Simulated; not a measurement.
Records of electronic-structure calculations.

### Work function of Al(110): what the settings cost and change

The cell holds 7 atoms: 7 Al. Its edges and angles: a = 4.050 Å, b = 2.864 Å, c = 26.591 Å, α = 90.0°, β = 90.0°, γ = 90.0°. Vacuum lies along c.

* method: plane-wave DFT, PBE, built-in PAW (and 7 further levels or steps)
* program: unnamed code
* settings of one run: metal Al, face 110, setting PBE, built-in PAW (420 eV)
* cost: 10 runs, 9.8 min in all on 2 threads of Arm Neoverse N1, shared host (the runs of this entry)
* notes: The program’s warnings: xc potential rough in thin density. The ladder’s slabs use the tabulated experimental lattice constant (two decimals; a low-temperature value for the alkali metals).
* work function, PBE, built-in PAW (420 eV): 4.037 eV
* work function, LDA, built-in PAW (420 eV): 4.194 eV
* work function, RPBE, built-in PAW (420 eV): 3.967 eV
* work function, r2SCAN, built-in PAW (500 eV): 4.091 eV
* work function, LDA, norm-conserving (599 eV): 4.199 eV
* work function, PBE, all layers relaxed: 4.038 eV

PBE on the default files gives 4.04 eV, and the settings tried spread the value from 3.97 to 4.20 eV. At one geometry LDA lies 0.16 eV above PBE.

**Work function of Be(0001): what the settings cost and change**

The cell holds 7 atoms: 7 Be. Cell: a = 2.290 Å, b = 2.290 Å, c = 28.765 Å, α = 90.0°, β = 90.0°, γ = 60.0°. Vacuum lies along c.

```
Be
1.0
     2.29000    0.00000    0.00000
     1.14500    1.98320    0.00000
     0.00000    0.00000   28.76529
Be
7
Direct
  0.00000 0.00000 0.31288
  0.66667 0.66667 0.37525
  0.00000 0.00000 0.43763
  0.66667 0.66667 0.50000
  0.00000 0.00000 0.56237
  0.66667 0.66667 0.62475
  0.00000 0.00000 0.68712
```

| Quantity | Value |
| --- | --- |
| method | plane-wave DFT, PBE, built-in PAW (and 7 further levels or steps) |
| program | unnamed code |
| settings of one run | metal Be, face 0001, setting PBE, built-in PAW (420 eV) |
| cost | 10 runs, 7.7 min in all on 2 threads of Arm Neoverse N1, shared host (the runs of this entry) |
| notes | The program’s warnings: xc potential rough in thin density. The ladder’s slabs use the tabulated experimental lattice constant (two decimals; a low-temperature value for the alkali metals). |
| work function, PBE, built-in PAW (420 eV) | 5.319 eV |
| work function, LDA, built-in PAW (420 eV) | 5.498 eV |
| work function, RPBE, built-in PAW (420 eV) | 5.236 eV |
| work function, r2SCAN, built-in PAW (500 eV) | 5.387 eV |
| work function, LDA, norm-conserving (1197 eV) | 5.500 eV |
| work function, PBE, all layers relaxed | 5.314 eV |

PBE on the default files gives 5.32 eV, and the settings tried spread the value from 5.24 to 5.50 eV. At one geometry LDA lies 0.18 eV above PBE.

[Logs are printed without paths, hosts, clocks, repeated set-up lines and the standing remarks that a program may print on its own settings, such as how far it seeks lower states.]

[Hosts, paths, dates, database ids (printed as entryN), source tags and the programs' standing remarks are cut or masked in the printed files.]

[Maps of the electrostatic potential energy from the program leave out the sawtooth potential of an applied field or a dipole correction, so their vacuum need not be flat; planar profiles and work functions include it.]
